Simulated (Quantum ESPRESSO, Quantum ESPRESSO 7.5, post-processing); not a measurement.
# 2H-VSe2, 1 layer: cutoff convergence

Wanted: the cheapest sound input for 2H-VSe2, 1 layer, from a series that sets result against time.

Main program and level: Quantum ESPRESSO 7.5; plane-wave DFT, PBE, GBRV ultrasoft pseudopotentials.

Most raw output is cut from this account.

**1. Set-up**

The cell holds 3 atoms: 2 Se and 1 V. Its edges and angles: a = 3.330 Å, b = 3.330 Å, c = 20.492 Å, α = 90.0°, β = 90.0°, γ = 120.0°. It derives from VSe2. Vacuum lies along c.

**2. SCF with pw.x: ecutwfc 60 Ry, ecutrho 300 Ry**

The first run is the reference of the series.

Input file c0.in:

```
&control
  prefix = 'c0'
  outdir = './out'
  pseudo_dir = './pseudo'
  calculation = 'scf'
  tprnfor = .true.
/
&system
  ibrav = 0
  nat = 3
  ntyp = 2
  ecutwfc = 60
  ecutrho = 300
  occupations = 'smearing'
  smearing = 'fd'
  degauss = 0.004
  assume_isolated = 'esm'
  esm_bc = 'bc1'
  nspin = 2
  starting_magnetization(2) = 0.17
/
&electrons
  conv_thr = 1e-07
  mixing_beta = 0.4
  electron_maxstep = 120
  mixing_mode = 'local-TF'
/
ATOMIC_SPECIES
  Se  78.9710  se_pbe_v1.uspp.F.UPF
  V   50.9415  v_pbe_v1.4.uspp.F.UPF
CELL_PARAMETERS angstrom
  3.33000000000000 0.00000000000000 0.00000000000000
  -1.66500000000000 2.88386459460218 0.00000000000000
  0.00000000000000 0.00000000000000 20.49176688798093
ATOMIC_POSITIONS crystal
  Se  0.333333333333 0.666666666667 -0.085199263369
  V   0.000000000000 0.000000000000 0.000000000000
  Se  0.333333333333 0.666666666667 0.085199263369
K_POINTS automatic
  12 12 1 0 0 0
```

On the command line:

```
> OMP_NUM_THREADS=1 mpirun -n 4 pw.x -nk 4 -in c0.in > c0.out
```

Elapsed: 80 s, on 4 MPI ranks of Arm Neoverse V2, shared host; peak memory 1 GiB.

Numbers from this step:

| Quantity | Value |
| --- | --- |
| free energy | -3162.2069 eV |
| energy at zero smearing | -3162.2055 eV |
| Fermi energy | -5.292 eV |
| magnetization | 0.99 μB |
| absolute magnetization | 1.48 μB |
| site moments | -0.091, 1.023, -0.091 μB |
| vacuum line at the lower end of the cell, over the Fermi level | 5.291 eV |
| vacuum line at the upper end of the cell, over the Fermi level | 5.291 eV |

Electrostatic potential energy of an electron; zero at the Fermi level. Table of potential energy, planar mean by z:

z (Å), potential energy, planar mean (eV) and a bar from the least value:
```
    -10.0        5.3 ##############################
     -9.5        5.3 ##############################
     -9.0        5.3 ##############################
     -8.5        5.3 ##############################
     -8.0        5.3 ##############################
     -7.5        5.3 ##############################
     -7.0        5.3 ##############################
     -6.5        5.3 ##############################
     -6.0        5.3 ##############################
     -5.5        5.3 ##############################
     -5.0        5.3 ##############################
     -4.5        5.3 ##############################
     -4.0        5.2 ##############################
     -3.5        5.0 ##############################
     -3.0        4.0 ############################
     -2.5       -0.3 #####################
     -2.0      -12.4 ##
     -1.5      -13.0 #
     -1.0       -3.1 #################
     -0.5       -6.7 ###########
      0.0      -13.7 
      0.5       -6.7 ###########
      1.0       -3.1 #################
      1.5      -13.0 #
      2.0      -12.4 ##
      2.5       -0.3 #####################
      3.0        4.0 ############################
      3.5        5.0 ##############################
      4.0        5.2 ##############################
      4.5        5.3 ##############################
      5.0        5.3 ##############################
      5.5        5.3 ##############################
      6.0        5.3 ##############################
      6.5        5.3 ##############################
      7.0        5.3 ##############################
      7.5        5.3 ##############################
      8.0        5.3 ##############################
      8.5        5.3 ##############################
      9.0        5.3 ##############################
      9.5        5.3 ##############################
     10.0        5.3 ##############################
```

The program's own clock; routines nest. Time by routine:

| routine | wall time (s) | calls |
| --- | --- | --- |
| PWSCF | 79.05 | 1 |
| electrons | 76.56 | 1 |
| c_bands | 47.39 | 20 |
| cegterg | 40.37 | 200 |
| h_psi | 30.21 | 1172 |
| fftw | 25.1 | 24414 |
| vloc_psi | 24.79 | 1172 |
| sum_band | 11.68 | 20 |
| mix_rho | 9.26 | 20 |
| ffts | 5.62 | 2050 |
| newd | 4.29 | 20 |
| v_of_rho | 3.95 | 20 |
| calbec | 3.48 | 1412 |
| add_vuspsi | 2.7 | 1172 |

The vacuum levels are read from the outermost 0.7 Å of the cell on either side.

The run needed 19 iterations to bring the estimated error under 1e-07 Ry; the largest force on any atom, held or free, is 1.65 eV/Å, so this geometry is far from relaxed and its levels are not those of the real material. The cell keeps a moment of 1.0 μB.

Inside the slab this potential holds the local part of the pseudopotentials, which can be repulsive at the nuclei; only its value in the vacuum has a meaning of its own.

**3. Ground state: ecutwfc 50 Ry, ecutrho 250 Ry**

c1.in is the input of step 2 with these lines changed:

```diff
@@ -1,3 +1,3 @@
 &control
-  prefix = 'c0'
+  prefix = 'c1'
   outdir = './out'
@@ -11,4 +11,4 @@
   ntyp = 2
-  ecutwfc = 60
-  ecutrho = 300
+  ecutwfc = 50
+  ecutrho = 250
   occupations = 'smearing'
```

On the command line:

```
> OMP_NUM_THREADS=1 mpirun -n 4 pw.x -nk 4 -in c1.in > c1.out
```

Elapsed: 56 s, on 4 MPI ranks; peak memory 0.8 GiB.

This step gave:

| Property | Result |
| --- | --- |
| free energy | -3162.2054 eV |
| energy at zero smearing | -3162.2040 eV |
| Fermi energy | -5.289 eV |
| absolute magnetization | 1.49 μB |
| site moments | -0.0911, 1.023, -0.0911 μB |
| vacuum line at the lower end of the cell, over the Fermi level | 5.289 eV |
| vacuum line at the upper end of the cell, over the Fermi level | 5.289 eV |

The program's own clock; routines nest. Time by routine:

| routine | wall time (s) | calls |
| --- | --- | --- |
| PWSCF | 55.5 | 1 |
| electrons | 53.44 | 1 |
| c_bands | 34.88 | 17 |
| cegterg | 30.18 | 170 |
| h_psi | 23.72 | 1026 |
| fftw | 21.03 | 20908 |
| vloc_psi | 20.19 | 1026 |
| sum_band | 8.23 | 17 |
| mix_rho | 5.14 | 17 |
| ffts | 2.94 | 1661 |
| newd | 2.71 | 17 |
| v_of_rho | 2.53 | 17 |
| calbec | 2.27 | 1236 |
| add_vuspsi | 1.76 | 1026 |

Counted from each run's own zero (the Fermi level), the vacuum level differs from the first run's by -2 meV.

**4. Self-consistent run: ecutwfc 40 Ry, ecutrho 200 Ry**

c2.in is the input of step 3 with these lines changed:

```diff
@@ -1,3 +1,3 @@
 &control
-  prefix = 'c1'
+  prefix = 'c2'
   outdir = './out'
@@ -11,4 +11,4 @@
   ntyp = 2
-  ecutwfc = 50
-  ecutrho = 250
+  ecutwfc = 40
+  ecutrho = 200
   occupations = 'smearing'
```

On the command line:

```
> OMP_NUM_THREADS=1 mpirun -n 4 pw.x -nk 4 -in c2.in > c2.out
```

Run time: 41 s. Hardware: 4 MPI ranks; peak memory 0.55 GiB; 2.7 min of CPU time.

This step gave:

| Property | Result |
| --- | --- |
| free energy | -3162.2025 eV |
| energy at zero smearing | -3162.2011 eV |
| Fermi energy | -5.288 eV |
| vacuum line at the lower end of the cell, over the Fermi level | 5.288 eV |
| vacuum line at the upper end of the cell, over the Fermi level | 5.288 eV |

The program's own clock; routines nest. Time by routine:

| routine | wall time (s) | calls |
| --- | --- | --- |
| PWSCF | 40.12 | 1 |
| electrons | 38.6 | 1 |
| c_bands | 24.23 | 19 |
| cegterg | 21.58 | 190 |
| h_psi | 15.61 | 1054 |
| vloc_psi | 12.46 | 1054 |
| fftw | 12.41 | 23984 |
| sum_band | 6.1 | 19 |
| mix_rho | 3.9 | 19 |
| newd | 2.2 | 19 |
| v_of_rho | 2.16 | 19 |
| calbec | 2.02 | 1284 |
| ffts | 1.78 | 1933 |
| add_vuspsi | 1.55 | 1054 |

Counted from each run's own zero (the Fermi level), the vacuum level differs from the first run's by -3 meV.

**5. Ground state: ecutwfc 34 Ry, ecutrho 170 Ry**

c3.in is the input of step 4 with these lines changed:

```diff
@@ -1,3 +1,3 @@
 &control
-  prefix = 'c2'
+  prefix = 'c3'
   outdir = './out'
@@ -11,4 +11,4 @@
   ntyp = 2
-  ecutwfc = 40
-  ecutrho = 200
+  ecutwfc = 34
+  ecutrho = 170
   occupations = 'smearing'
```

On the command line:

```
> OMP_NUM_THREADS=1 mpirun -n 4 pw.x -nk 4 -in c3.in > c3.out
```

It took 35 s on 4 MPI ranks; peak memory 0.45 GiB; 2.3 min of CPU time.

Numbers from this step:

| Item | Value |
| --- | --- |
| free energy | -3162.1879 eV |
| energy at zero smearing | -3162.1865 eV |
| Fermi energy | -5.29 eV |
| vacuum line at the lower end of the cell, over the Fermi level | 5.290 eV |
| vacuum line at the upper end of the cell, over the Fermi level | 5.290 eV |

The program's own clock; routines nest. Time by routine:

| routine | wall time (s) | calls |
| --- | --- | --- |
| PWSCF | 34.45 | 1 |
| electrons | 33.17 | 1 |
| c_bands | 20.8 | 20 |
| cegterg | 18.45 | 200 |
| h_psi | 14.09 | 994 |
| fftw | 12.24 | 24716 |
| vloc_psi | 11.8 | 994 |
| sum_band | 5.18 | 20 |
| mix_rho | 3.68 | 20 |
| ffts | 1.98 | 2294 |
| newd | 1.81 | 20 |
| v_of_rho | 1.71 | 20 |
| calbec | 1.49 | 1234 |
| add_vuspsi | 1.13 | 994 |

Counted from each run's own zero (the Fermi level), the vacuum level differs from the first run's by -2 meV.

**6. SCF with pw.x: ecutwfc 28 Ry, ecutrho 140 Ry**

c4.in is the input of step 5 with these lines changed:

```diff
@@ -1,3 +1,3 @@
 &control
-  prefix = 'c3'
+  prefix = 'c4'
   outdir = './out'
@@ -11,4 +11,4 @@
   ntyp = 2
-  ecutwfc = 34
-  ecutrho = 170
+  ecutwfc = 28
+  ecutrho = 140
   occupations = 'smearing'
```

On the command line:

```
> OMP_NUM_THREADS=1 mpirun -n 4 pw.x -nk 4 -in c4.in > c4.out
```

Run time: 34 s. Hardware: 4 MPI ranks; peak memory 0.42 GiB.

This step gave:

* free energy: -3161.9159 eV
* energy at zero smearing: -3161.9145 eV
* Fermi energy: -5.294 eV
* site moments: -0.0911, 1.022, -0.0911 μB
* vacuum line at the lower end of the cell, over the Fermi level: 5.294 eV
* vacuum line at the upper end of the cell, over the Fermi level: 5.294 eV

The program's own clock; routines nest. Time by routine:

| routine | wall time (s) | calls |
| --- | --- | --- |
| PWSCF | 33.33 | 1 |
| electrons | 32.35 | 1 |
| c_bands | 22.52 | 22 |
| cegterg | 20.43 | 220 |
| h_psi | 15.85 | 1327 |
| fftw | 13.78 | 31432 |
| vloc_psi | 13.63 | 1327 |
| sum_band | 4.03 | 22 |
| mix_rho | 3.74 | 22 |
| ffts | 2.35 | 2530 |
| calbec | 1.38 | 1587 |
| v_of_rho | 1.24 | 22 |
| add_vuspsi | 1.09 | 1327 |
| s_psi | 1.07 | 1327 |

Counted from each run's own zero (the Fermi level), the vacuum level differs from the first run's by +3 meV.

**7. Ground state: ecutwfc 22 Ry, ecutrho 110 Ry**

c5.in is the input of step 6 with these lines changed:

```diff
@@ -1,3 +1,3 @@
 &control
-  prefix = 'c4'
+  prefix = 'c5'
   outdir = './out'
@@ -11,4 +11,4 @@
   ntyp = 2
-  ecutwfc = 28
-  ecutrho = 140
+  ecutwfc = 22
+  ecutrho = 110
   occupations = 'smearing'
```

On the command line:

```
> OMP_NUM_THREADS=1 mpirun -n 4 pw.x -nk 4 -in c5.in > c5.out
```

Wall time 16 s (4 MPI ranks); peak memory 0.36 GiB; 65 s of CPU time.

Numbers from this step:

| Property | Result |
| --- | --- |
| free energy | -3159.1729 eV |
| energy at zero smearing | -3159.1711 eV |
| Fermi energy | -5.316 eV |
| absolute magnetization | 1.46 μB |
| site moments | -0.0844, 0.9986, -0.0844 μB |
| vacuum line at the lower end of the cell, over the Fermi level | 5.316 eV |
| vacuum line at the upper end of the cell, over the Fermi level | 5.316 eV |

The program's own clock; routines nest. Time by routine:

| routine | wall time (s) | calls |
| --- | --- | --- |
| PWSCF | 15.76 | 1 |
| electrons | 15.02 | 1 |
| c_bands | 9.24 | 24 |
| cegterg | 8.29 | 240 |
| h_psi | 5.67 | 1094 |
| vloc_psi | 4.34 | 1094 |
| fftw | 4.23 | 28054 |
| sum_band | 2.43 | 24 |
| mix_rho | 1.54 | 24 |
| v_of_rho | 1.18 | 24 |
| calbec | 0.87 | 1374 |
| ffts | 0.7 | 2148 |
| add_vuspsi | 0.65 | 1094 |
| s_psi | 0.64 | 1094 |

Counted from each run's own zero (the Fermi level), the vacuum level differs from the first run's by +24 meV.

**8. Self-consistent run: ecutwfc 18 Ry, ecutrho 90 Ry**

c6.in is the input of step 7 with these lines changed:

```diff
@@ -1,3 +1,3 @@
 &control
-  prefix = 'c5'
+  prefix = 'c6'
   outdir = './out'
@@ -11,4 +11,4 @@
   ntyp = 2
-  ecutwfc = 22
-  ecutrho = 110
+  ecutwfc = 18
+  ecutrho = 90
   occupations = 'smearing'
```

On the command line:

```
> OMP_NUM_THREADS=1 mpirun -n 4 pw.x -nk 4 -in c6.in > c6.out
```

It took 14 s on 4 MPI ranks; peak memory 0.31 GiB; 55 s of CPU time.

Read from the output:

* free energy: -3149.6368 eV
* energy at zero smearing: -3149.6355 eV
* Fermi energy: -5.417 eV
* absolute magnetization: 1.49 μB
* site moments: -0.0856, 1.012, -0.0856 μB
* vacuum line at the lower end of the cell, over the Fermi level: 5.416 eV
* vacuum line at the upper end of the cell, over the Fermi level: 5.416 eV

The program's own clock; routines nest. Time by routine:

| routine | wall time (s) | calls |
| --- | --- | --- |
| PWSCF | 13.38 | 1 |
| electrons | 12.75 | 1 |
| c_bands | 8.48 | 22 |
| cegterg | 7.64 | 220 |
| h_psi | 5.96 | 996 |
| fftw | 5.41 | 24548 |
| vloc_psi | 5.1 | 996 |
| sum_band | 2 | 22 |
| mix_rho | 1.23 | 22 |
| ffts | 0.76 | 1811 |
| v_of_rho | 0.59 | 23 |
| calbec | 0.57 | 1256 |
| newd | 0.42 | 23 |
| add_vuspsi | 0.42 | 996 |

Counted from each run's own zero (the Fermi level), the vacuum level differs from the first run's by +125 meV.

**9. Self-consistent run: ecutwfc 40 Ry, ecutrho 160 Ry**

c7.in is the input of step 8 with these lines changed:

```diff
@@ -1,3 +1,3 @@
 &control
-  prefix = 'c6'
+  prefix = 'c7'
   outdir = './out'
@@ -11,4 +11,4 @@
   ntyp = 2
-  ecutwfc = 18
-  ecutrho = 90
+  ecutwfc = 40
+  ecutrho = 160
   occupations = 'smearing'
```

On the command line:

```
> OMP_NUM_THREADS=1 mpirun -n 4 pw.x -nk 4 -in c7.in > c7.out
```

It took 34 s on 4 MPI ranks; peak memory 0.52 GiB.

Read from the output:

```
free energy                                                    : -3162.2022 eV
energy at zero smearing                                        : -3162.2008 eV
Fermi energy                                                   : -5.290 eV
site moments                                                   : -0.091, 1.023, -0.091 μB
vacuum line at the lower end of the cell, over the Fermi level : 5.290 eV
vacuum line at the upper end of the cell, over the Fermi level : 5.290 eV
```

The program's own clock; routines nest. Time by routine:

| routine | wall time (s) | calls |
| --- | --- | --- |
| PWSCF | 33.8 | 1 |
| electrons | 32.62 | 1 |
| c_bands | 22.6 | 20 |
| cegterg | 19.73 | 200 |
| h_psi | 14.31 | 1064 |
| fftw | 11.64 | 24328 |
| vloc_psi | 11.45 | 1064 |
| sum_band | 4.43 | 20 |
| mix_rho | 3.55 | 20 |
| calbec | 1.86 | 1304 |
| ffts | 1.74 | 2054 |
| add_vuspsi | 1.42 | 1064 |
| s_psi | 1.39 | 1064 |
| h_psi:calbec | 1.37 | 1064 |

Counted from each run's own zero (the Fermi level), the vacuum level differs from the first run's by -2 meV.

**10. Ground state: ecutwfc 40 Ry, ecutrho 320 Ry**

c8.in is the input of step 9 with these lines changed:

```diff
@@ -1,3 +1,3 @@
 &control
-  prefix = 'c7'
+  prefix = 'c8'
   outdir = './out'
@@ -12,3 +12,3 @@
   ecutwfc = 40
-  ecutrho = 160
+  ecutrho = 320
   occupations = 'smearing'
```

On the command line:

```
> OMP_NUM_THREADS=1 mpirun -n 4 pw.x -nk 4 -in c8.in > c8.out
```

Wall time 49 s (4 MPI ranks); peak memory 0.89 GiB; 3.3 min of CPU time.

Numbers from this step:

* free energy: -3162.2027 eV
* energy at zero smearing: -3162.2013 eV
* Fermi energy: -5.288 eV
* absolute magnetization: 1.48 μB
* vacuum line at the lower end of the cell, over the Fermi level: 5.288 eV
* vacuum line at the upper end of the cell, over the Fermi level: 5.288 eV

The program's own clock; routines nest. Time by routine:

| routine | wall time (s) | calls |
| --- | --- | --- |
| PWSCF | 48.59 | 1 |
| electrons | 46.52 | 1 |
| c_bands | 23.95 | 21 |
| cegterg | 21.09 | 210 |
| h_psi | 15.28 | 1124 |
| fftw | 12.39 | 25490 |
| vloc_psi | 12.22 | 1124 |
| sum_band | 9.73 | 21 |
| v_of_rho | 4.68 | 21 |
| newd | 4.25 | 21 |
| mix_rho | 4.04 | 21 |
| calbec | 1.97 | 1374 |
| fft | 1.9 | 540 |
| ffts | 1.89 | 2181 |

Counted from each run's own zero (the Fermi level), the vacuum level differs from the first run's by -3 meV.

**11. The series side by side**

All levels:

| level | vacuum level over the Fermi level (eV) | its change from the first (meV) | energy from the first (meV an atom) | SCF iterations | wall time (s) | peak memory (GiB) | CPU time (s) |
| --- | --- | --- | --- | --- | --- | --- | --- |
| ecutwfc 60 Ry, ecutrho 300 Ry | 5.291 | 0 | 0 | 19 | 79.67 | 1 | 318.1 |
| ecutwfc 50 Ry, ecutrho 250 Ry | 5.289 | -2.295 | 0.4964 | 16 | 56.11 | 0.8 | 223.8 |
| ecutwfc 40 Ry, ecutrho 200 Ry | 5.288 | -3.1 | 1.466 | 18 | 40.75 | 0.55 | 162.3 |
| ecutwfc 34 Ry, ecutrho 170 Ry | 5.29 | -1.509 | 6.339 | 19 | 35.06 | 0.45 | 139.7 |
| ecutwfc 28 Ry, ecutrho 140 Ry | 5.294 | 2.917 | 97.02 | 21 | 33.94 | 0.42 | 135.3 |
| ecutwfc 22 Ry, ecutrho 110 Ry | 5.316 | 24.45 | 1011 | 23 | 16.38 | 0.36 | 65.03 |
| ecutwfc 18 Ry, ecutrho 90 Ry | 5.416 | 124.9 | 4190 | 22 | 13.99 | 0.31 | 55.48 |
| ecutwfc 40 Ry, ecutrho 160 Ry | 5.29 | -1.895 | 1.567 | 19 | 34.42 | 0.52 | 137.2 |
| ecutwfc 40 Ry, ecutrho 320 Ry | 5.288 | -3.396 | 1.419 | 20 | 49.21 | 0.89 | 196.1 |

**12. Results**

| Quantity | Value |
| --- | --- |
| vacuum level over the Fermi level, ecutwfc 60 Ry, ecutrho 300 Ry | 5.291 eV |
| cheapest step of the main series that, with all steps before it, keeps the vacuum level within 20 meV of the first | ecutwfc 28 Ry, ecutrho 140 Ry: +3 meV, 2.3 min of CPU time against 5.3 min |
| setting with the largest shift of the level | ecutwfc 18 Ry, ecutrho 90 Ry: +125 meV |

The cheapest step of the main series that, with all steps before it, keeps the vacuum level within 20 meV of the first is ecutwfc 28 Ry, ecutrho 140 Ry: +3 meV, 2.3 min of CPU time against 5.3 min. Over the series the energy moves by up to 4190 meV an atom and the vacuum level by up to 125 meV. The sheet is magnetic and may have a gap, in which case the Fermi level sits where the smearing puts it. The times come from a shared host and are rough. Peak memory is sampled during the run and can miss the peak. The geometry is as built, not relaxed.

[Logs are printed without paths, hosts, clocks, repeated set-up lines and the standing remarks that a program may print on its own settings, such as how far it seeks lower states.]

[Hosts, paths, dates, database ids (printed as entryN), source tags and the programs' standing remarks are cut or masked in the printed files.]

[Maps of the electrostatic potential energy from the unnamed code leave out the sawtooth potential of an applied field or a dipole correction, so their vacuum need not be flat; planar profiles and work functions include it.]
